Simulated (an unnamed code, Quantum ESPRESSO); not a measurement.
# Mode couplings of AlCo in the L11 ordering in a second program

Aim: mode couplings and λ of AlCo in the L11 ordering by double-delta sums in Quantum ESPRESSO. The first relaxation steps of the session are not shown, so no cell shown is the starting entry, unless a step says so.

Main program and level: the unnamed code and Quantum ESPRESSO 7.5; DFT LDA, scalar-relativistic, plane waves, PAW, in the first sound run; inputs show where later runs differ.

The structure was built from a prototype and need not be the compound's stable phase.

**1. The cell after earlier relaxation steps**

It takes space group R-3m (No. 166, trigonal). The conventional cell has a = 2.642 Å, b = 2.642 Å, c = 11.396 Å, α = 90.00°, β = 90.00°, γ = 120.00°. Nearest to Al lie 6 Co at 2.44 Å and 6 Al at 2.64 Å. Co has 6 Al at 2.44 Å and 6 Co at 2.64 Å nearest. Farther neighbours are not listed.

**2. Relaxing tightly for phonons**

Phonons are second derivatives about the minimum, so the remaining forces must be small: the thresholds are tightened. Earlier relaxation steps are not shown.

The input, input.yaml:

```yaml
crystal:
  lattice:
    - [3.438828212, 1.5704161549, 1.5704161549]
    - [1.5704161549, 3.438828212, 1.5704161549]
    - [1.5704161549, 1.5704161549, 3.438828212]
  atoms:
    - { symbol: Al, position: [0.0, 0.0, 0.0] }
    - { symbol: Co, position: [0.5, 0.5, 0.5] }
kpoints:
  mp_grid: { grid: [15, 15, 15] }
hamiltonian:
  xc: lda
scf:
  occupations: { method: methfessel_paxton, width: 0.2 }
output:
  forces: true
  stress: true
  eigenvalues: true
relax:
  adjacent_minimum: "off"
  f_tol: 0.001
  max_steps: 60
  cell: { stress_tol: 0.01 }
```

Launch:

```bash
$ dft run input.yaml --threads 4 --pin off --max-ram 8192MiB --backend cpu --events-out ev --progress --plain --runs-dir out
```

Numbers of over 12 decimals in the logs are rounded to 6 here.

What it wrote:

```text
[the first part of the log is left out]
  E_xc         = -199.256642
  E_vxc        = -236.823467  (∫ρ·V_xc dr)
  E_paw        = -1897.986853  (= ΣΔE_a)
  E_vpaw       = -497.072333  (= ΣTr[D̂ρ^β])
  E_aug_tail   = 0.000019  (compensation charges beyond the density's cutoff)
  E_ewald      = -2260.539719
  E_core_change = 0.473967  (= ΣΔE_core)
  E_smearing   = 0.000555  (= −TS)
  E_closure    = -0.000000  (closes the sum)
  Σ components = -5576.206768   (vs F -5576.206768, Δ=0.00e0)
--- Forces (eV/Å), atoms counted from 1 ---
  atom   1  Al     0.00000000     0.00000000    -0.00000000
  atom   2  Co    -0.00000000    -0.00000000     0.00000000
  max |Σ_I F_I| component: 8.07e-28 eV/Å
--- Stress (GPa, compression-positive) ---
        0.000744      -0.001044      -0.001044
       -0.001044       0.000744      -0.001044
       -0.001044      -0.001044       0.000744
  P = ⅓ Tr σ = 0.0007 GPa (0.007 kbar)
--- Band table (eV; the first three rows and the last of 344) ---
  k-point 0: bands = ["-79.6580", "-43.3666", "-43.3666", "-43.2327", "2.9988", "10.5878", "12.5946", "12.6823", "12.6823", "13.6089", "13.6089", "17.8362", "29.1945", "29.1945"]
  k-point 1: bands = ["-79.6573", "-43.3727", "-43.3681", "-43.2319", "3.1317", "10.6582", "12.3633", "12.6534", "12.7427", "13.5885", "13.8942", "17.9079", "27.2220", "28.3163"]
  k-point 2: bands = ["-79.6551", "-43.3898", "-43.3723", "-43.2296", "3.5273", "10.8402", "12.0405", "12.5117", "12.9170", "13.5318", "14.4451", "18.1339", "24.6068", "27.3444"]
  k-point 343: bands = ["-79.6572", "-43.3727", "-43.3682", "-43.2333", "4.9041", "6.9249", "12.1881", "12.6228", "12.7421", "13.6477", "13.6708", "24.1911", "26.6171", "27.4611"]
--- Relaxed structure (3 steps of the walk, 3 accepted, 1 SCFs on fresh bases) ---
  F+E_penalty+E_count = -5576.20676817 eV   max|allowed force component| = 4.042e-28 eV/Å   (the final SCF, on the basis selected at the relaxed cell)
  cell:  # Å, volume = 22.9633 Å³
    - [3.438339, 1.569981, 1.569981]
    - [1.569981, 3.438339, 1.569981]
    - [1.569981, 1.569981, 3.438339]
  atoms:
    - { symbol: Al, position: [0, 0, 0] }
    - { symbol: Co, position: [0.500000, 0.500000, 0.5] }
```

It took 5.4 s on 4 threads of Arm Neoverse V2, shared host; peak memory 0.41 GiB; 20 s of CPU time.

Little changed from the start: no atom moved by 0.005 Å and no cell edge by 0.1 %.

Numbers from this step:

```
pressure          : 7.44e-4 GPa
volume per atom   : 11.48 Å³
metallic on mesh  : yes
gap on the k-mesh : 0 eV
```

The largest force is now zero by symmetry and the largest stress component 0.0010 GPa.

**3. Ground state with pw.x**

ph.x needs a tightly converged ground state on the same k mesh; the cell is that of the step before.

This step: DFT LDA, scalar-relativistic, plane waves, GBRV ultrasoft pseudopotentials (Quantum ESPRESSO 7.5).

The input, pw.in:

```
&CONTROL
  calculation = 'scf'
  prefix      = 'x'
  outdir      = './tmp'
  pseudo_dir  = './pseudo'
  tprnfor     = .true.
  tstress     = .true.
/
&SYSTEM
  ibrav       = 0
  nat         = 2
  ntyp        = 2
  ecutwfc     = 52.0
  ecutrho     = 416.0
  occupations = 'smearing'
  smearing    = 'mv'
  degauss     = 0.01469973
  nbnd        = 20
/
&ELECTRONS
  conv_thr    = 1.0d-11
  mixing_beta = 0.5
/
ATOMIC_SPECIES
 Al     26.9815  Al.upf
 Co     58.9332  Co.upf
CELL_PARAMETERS angstrom
     3.438339295    1.569980895    1.569980895
     1.569980895    3.438339295    1.569980895
     1.569980895    1.569980895    3.438339295
ATOMIC_POSITIONS crystal
 Al     0.000000000   0.000000000   0.000000000
 Co     0.500000000   0.500000000   0.500000000
K_POINTS automatic
 10 10 10 0 0 0
```

Launch:

```bash
$ OMP_NUM_THREADS=1 mpirun -n 4 pw.x -nk 4 -in pw.in > pw.x.log
```

What it wrote:

```text
Program PWSCF v.7.5

     This program is part of the open-source Quantum ESPRESSO suite
     for quantum simulation of materials; please cite
         "P. Giannozzi et al., J. Phys.:Condens. Matter 21 395502 (2009);
         "P. Giannozzi et al., J. Phys.:Condens. Matter 29 465901 (2017);
         "P. Giannozzi et al., J. Chem. Phys. 152 154105 (2020);
     in publications or presentations arising from this work. More details at

     Message from routine setup:
     using ibrav=0 with symmetry is DISCOURAGED, use correct ibrav instead

     G-vector sticks info
     --------------------
     sticks:   dense  smooth     PW     G-vecs:    dense   smooth      PW
     Sum        1207     607    213                22139     7851    1633

     Using Slab Decomposition

     bravais-lattice index     =            0
     lattice parameter (alat)  =       7.7345  a.u.
     unit-cell volume          =     154.9640 (a.u.)^3
     number of atoms/cell      =            2
     number of atomic types    =            2
     number of electrons       =        20.00
     number of Kohn-Sham states=           20
     kinetic-energy cutoff     =      52.0000  Ry
     charge density cutoff     =     416.0000  Ry
     scf convergence threshold =      1.0E-11
     mixing beta               =       0.5000
     number of iterations used =            8  plain     mixing
     Exchange-correlation= SLA  PZ   NOGX NOGC
                           (   1   1   0   0   0   0   0)

     celldm(1)=   7.734466  celldm(2)=   0.000000  celldm(3)=   0.000000
     celldm(4)=   0.000000  celldm(5)=   0.000000  celldm(6)=   0.000000

     crystal axes: (cart. coord. in units of alat)
               a(1) = (   0.840073   0.383586   0.383586 )
               a(2) = (   0.383586   0.840073   0.383586 )
               a(3) = (   0.383586   0.383586   0.840073 )

     reciprocal axes: (cart. coord. in units 2 pi/alat)
               b(1) = (  1.667822 -0.522820 -0.522820 )
               b(2) = ( -0.522820  1.667822 -0.522820 )
               b(3) = ( -0.522820 -0.522820  1.667822 )

     PseudoPot. # 1 for Al read from file:
     ./pseudo/Al.upf
     Pseudo is Ultrasoft + core correction, Zval =  3.0
     Using radial grid of  893 points,  3 beta functions with:
                l(1) =   0
                l(2) =   1
                l(3) =   2
     Q(r) pseudized with  8 coefficients,  rinner =    0.900   0.900   0.900
                                                       0.900   0.900

     PseudoPot. # 2 for Co read from file:
     ./pseudo/Co.upf
     Pseudo is Ultrasoft + core correction, Zval = 17.0
     Using radial grid of  863 points,  6 beta functions with:
                l(1) =   0
                l(2) =   0
                l(3) =   1
                l(4) =   1
                l(5) =   2
                l(6) =   2
     Q(r) pseudized with  8 coefficients,  rinner =    1.200   1.200   1.200
                                                       1.200   1.200

     atomic species   valence    mass     pseudopotential
     Al                3.00    26.98150     Al( 1.00)
     Co               17.00    58.93320     Co( 1.00)

     12 Sym. Ops., with inversion, found

   Cartesian axes

     site n.     atom                  positions (alat units)
         1        Al     tau(   1) = (   0.0000000   0.0000000   0.0000000  )
         2        Co     tau(   2) = (   0.8036228   0.8036228   0.8036228  )

     number of k points=   116  Marzari-Vanderbilt smearing, width (Ry)=  0.0147

     Number of k-points >= 100: set verbosity='high' to print them.

     Dense  grid:    22139 G-vectors     FFT dimensions: (  54,  54,  54)

     Smooth grid:     7851 G-vectors     FFT dimensions: (  36,  36,  36)

     Check: negative core charge=   -0.000016

     Initial potential from superposition of free atoms

     starting charge      18.9978, renormalised to      20.0000
     Starting wfcs are   17 randomized atomic wfcs +    3 random wfcs

     Self-consistent Calculation

     iteration #  1     ecut=    52.00 Ry     beta= 0.50
     Davidson diagonalization with overlap
     ethr =  1.00E-02,  avg # of iterations =  5.6

     total energy              =    -295.07517959 Ry
     estimated scf accuracy    <      17.54899330 Ry

     iteration #  2     ecut=    52.00 Ry     beta= 0.50
     Davidson diagonalization with overlap
     ethr =  1.00E-02,  avg # of iterations =  3.0

     total energy              =    -304.18150112 Ry
     estimated scf accuracy    <      31.41470158 Ry

     iteration #  3     ecut=    52.00 Ry     beta= 0.50
     Davidson diagonalization with overlap
     ethr =  1.00E-02,  avg # of iterations =  2.1

     total energy              =    -305.08707391 Ry
     estimated scf accuracy    <       5.94159824 Ry

     iteration #  4     ecut=    52.00 Ry     beta= 0.50
     Davidson diagonalization with overlap
     ethr =  1.00E-02,  avg # of iterations =  1.0

     total energy              =    -305.23138234 Ry
     estimated scf accuracy    <       1.69460008 Ry

     iteration #  5     ecut=    52.00 Ry     beta= 0.50
     Davidson diagonalization with overlap
     ethr =  8.47E-03,  avg # of iterations =  1.0

     total energy              =    -304.76905835 Ry
     estimated scf accuracy    <       1.64455888 Ry

     iteration #  6     ecut=    52.00 Ry     beta= 0.50
     Davidson diagonalization with overlap
     ethr =  8.22E-03,  avg # of iterations =  1.0

     total energy              =    -305.05540415 Ry
     estimated scf accuracy    <       0.26195932 Ry

     iteration #  7     ecut=    52.00 Ry     beta= 0.50
     Davidson diagonalization with overlap
     ethr =  1.31E-03,  avg # of iterations =  1.4

     total energy              =    -304.99946129 Ry
     estimated scf accuracy    <       0.25455560 Ry

     iteration #  8     ecut=    52.00 Ry     beta= 0.50
     Davidson diagonalization with overlap
     ethr =  1.27E-03,  avg # of iterations =  1.1

     total energy              =    -305.06300191 Ry
     estimated scf accuracy    <       0.02956459 Ry

     iteration #  9     ecut=    52.00 Ry     beta= 0.50
     Davidson diagonalization with overlap
     ethr =  1.48E-04,  avg # of iterations =  2.3

     total energy              =    -305.02592074 Ry
     estimated scf accuracy    <       0.40848662 Ry

     iteration # 10     ecut=    52.00 Ry     beta= 0.50
     Davidson diagonalization with overlap
     ethr =  1.48E-04,  avg # of iterations =  1.7

     total energy              =    -305.02442412 Ry
     estimated scf accuracy    <       0.06581093 Ry

     iteration # 11     ecut=    52.00 Ry     beta= 0.50
     Davidson diagonalization with overlap
     ethr =  1.48E-04,  avg # of iterations =  1.3

     total energy              =    -305.02895239 Ry
     estimated scf accuracy    <       0.01877119 Ry

     iteration # 12     ecut=    52.00 Ry     beta= 0.50
     Davidson diagonalization with overlap
     ethr =  9.39E-05,  avg # of iterations =  1.1

     total energy              =    -305.02826478 Ry
     estimated scf accuracy    <       0.01232303 Ry

     iteration # 13     ecut=    52.00 Ry     beta= 0.50
     Davidson diagonalization with overlap
     ethr =  6.16E-05,  avg # of iterations =  1.0

     total energy              =    -305.02513807 Ry
     estimated scf accuracy    <       0.00760529 Ry

     iteration # 14     ecut=    52.00 Ry     beta= 0.50
     Davidson diagonalization with overlap
     ethr =  3.80E-05,  avg # of iterations =  1.5

     total energy              =    -305.02578147 Ry
     estimated scf accuracy    <       0.00031315 Ry

     iteration # 15     ecut=    52.00 Ry     beta= 0.50
     Davidson diagonalization with overlap
     ethr =  1.57E-06,  avg # of iterations =  3.0

     total energy              =    -305.02581632 Ry
     estimated scf accuracy    <       0.00005256 Ry

     iteration # 16     ecut=    52.00 Ry     beta= 0.50
     Davidson diagonalization with overlap
     ethr =  2.63E-07,  avg # of iterations =  2.0

     total energy              =    -305.02582322 Ry
     estimated scf accuracy    <       0.00000305 Ry

     iteration # 17     ecut=    52.00 Ry     beta= 0.50
     Davidson diagonalization with overlap
     ethr =  1.52E-08,  avg # of iterations =  1.0

     total energy              =    -305.02582350 Ry
     estimated scf accuracy    <       0.00000002 Ry

     iteration # 18     ecut=    52.00 Ry     beta= 0.50
     Davidson diagonalization with overlap
     ethr =  7.99E-11,  avg # of iterations =  2.0

     total energy              =    -305.02582350 Ry
     estimated scf accuracy    <          2.4E-09 Ry

     iteration # 19     ecut=    52.00 Ry     beta= 0.50
     Davidson diagonalization with overlap
     ethr =  1.20E-11,  avg # of iterations =  1.6

     total energy              =    -305.02582350 Ry
     estimated scf accuracy    <          7.7E-10 Ry

     iteration # 20     ecut=    52.00 Ry     beta= 0.50
     Davidson diagonalization with overlap
     ethr =  3.85E-12,  avg # of iterations =  1.0

     End of self-consistent calculation

     Number of k-points >= 100: set verbosity='high' to print the bands.

     the Fermi energy is    13.9579 ev

!    total energy              =    -305.02582350 Ry
     estimated scf accuracy    <          6.5E-12 Ry
     smearing contrib. (-TS)   =      -0.00029493 Ry
     internal energy E=F+TS    =    -305.02552857 Ry

     The total energy is F=E-TS. E is the sum of the following terms:
     one-electron contribution =    -225.84379692 Ry
     hartree contribution      =     123.61870466 Ry
     xc contribution           =     -36.65383149 Ry
     ewald contribution        =    -166.14660482 Ry

     convergence has been achieved in  20 iterations

     Forces acting on atoms (cartesian axes, Ry/au):

     atom    1 type  1   force =     0.00000000    0.00000000   -0.00000000
     atom    2 type  2   force =     0.00000000   -0.00000000    0.00000000

     Total force =     0.000000     Total SCF correction =     0.000000

     Computing stress (Cartesian axis) and pressure

          total   stress  (Ry/bohr**3)                   (kbar)     P=       -2.32
  -0.00001578   0.00002363   0.00002363           -2.32        3.48        3.48
   0.00002363  -0.00001578   0.00002363            3.48       -2.32        3.48
   0.00002363   0.00002363  -0.00001578            3.48        3.48       -2.32

     Writing all to output data dir ./tmp/x.save/ :
     XML data file, charge density, pseudopotentials, collected wavefunctions

   JOB DONE.
```

Numbers from this step:

```yaml
pressure: -0.2320 GPa
```

With these potentials, mesh and smearing the cell is at -0.23 GPa.

[end of part 1 of 3]

[Logs are printed without paths, hosts, clocks, repeated set-up lines and the standing remarks that a program may print on its own settings, such as how far it seeks lower states.]

[Hosts, paths, dates, database ids (printed as entryN), source tags and the programs' standing remarks are cut or masked in the printed files.]
